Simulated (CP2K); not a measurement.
Consider formic acid dimer at its PBE geometry (Å).

```xyz
10

O     1.7381    0.2770   -0.6391
C     1.3654   -0.9641   -0.9075
O     0.2718   -1.4714   -0.6410
O    -1.7381   -0.2770    0.6391
C    -1.3654    0.9641    0.9075
O    -0.2718    1.4714    0.6410
H     0.9741    0.7460   -0.1492
H     2.1602   -1.5339   -1.4196
H    -0.9741   -0.7460    0.1492
H    -2.1602    1.5339    1.4196
```

Method: CP2K XAS_TDP, all-electron GAPW, PBEh(45%), aug-cc-pVDZ, TDA, GW2X-corrected core level, no relativity.

**Question.** Where do the O K-edge lines lie, and how strong are they?

Leading lines: O1 535.04 eV, O3 532.61 eV, O4 535.04 eV and O6 532.61 eV. The leading line of an atom is its first one with 35 % of the strongest within 2.5 eV of its lowest line over the strength cut. Core ionisation energies at this level: O3 538.52, O4 539.84, O1 539.84 and O6 538.52 eV.

The first six lines of each atom with a strength over 0.0015:

```
                                  atom  energy (eV)  states  strength, one atom  above the computed threshold
O1 (bonded to C and H, gives 1 H bond)       535.04       1              0.0215                              
                                             538.09       1              0.0017                              
                                             538.66       1              0.0032                              
                                             539.44       2              0.0043                              
                                             540.00       1              0.0253                           yes
                                             540.32       1              0.0049                           yes
      O3 (bonded to C, takes 1 H bond)       532.61       1              0.0356                              
                                             537.88       1              0.0026                              
                                             538.79       1              0.0053                           yes
                                             539.14       1              0.0029                           yes
                                             539.49       1              0.0043                           yes
                                             540.42       1              0.0054                           yes
O4 (bonded to C and H, gives 1 H bond)       535.04       1              0.0215                              
                                             538.09       1              0.0017                              
                                             538.66       1              0.0032                              
                                             539.44       2              0.0043                              
                                             540.00       1              0.0253                           yes
                                             540.32       1              0.0049                           yes
      O6 (bonded to C, takes 1 H bond)       532.61       1              0.0356                              
                                             537.88       1              0.0026                              
                                             538.79       1              0.0053                           yes
                                             539.14       1              0.0029                           yes
                                             539.49       1              0.0043                           yes
                                             540.42       1              0.0054                           yes
```

Lines are vertical, at one geometry, with no vibrational structure. GW2X ionisation energies and lines can be off by 1 to 2 eV either way, and a good line position may hide errors that cancel. These values hold no scalar relativity, about 0.4 eV for O 1s. Rydberg lines, and the discretised continuum above threshold, depend on the basis and the box. This is one low-energy arrangement of the cluster, relaxed without a dispersion correction; others exist.

Cost of the run (CP2K, core-level spectrum, PBEh(45%), all-electron, C2H4O4, 10 atoms, basis aug-cc-pVDZ): 28 s of wall time on 2 threads of Arm Neoverse V2, shared host.

[Banner, clock and machine lines of the logs are left out without a mark of their own.]

[Logs are printed without paths, hosts, clocks, repeated set-up lines and the standing remarks that a program may print on its own settings, such as how far it seeks lower states.]

[Hosts, paths, dates, database ids (printed as entryN), source tags and the programs' standing remarks are cut or masked in the printed files.]
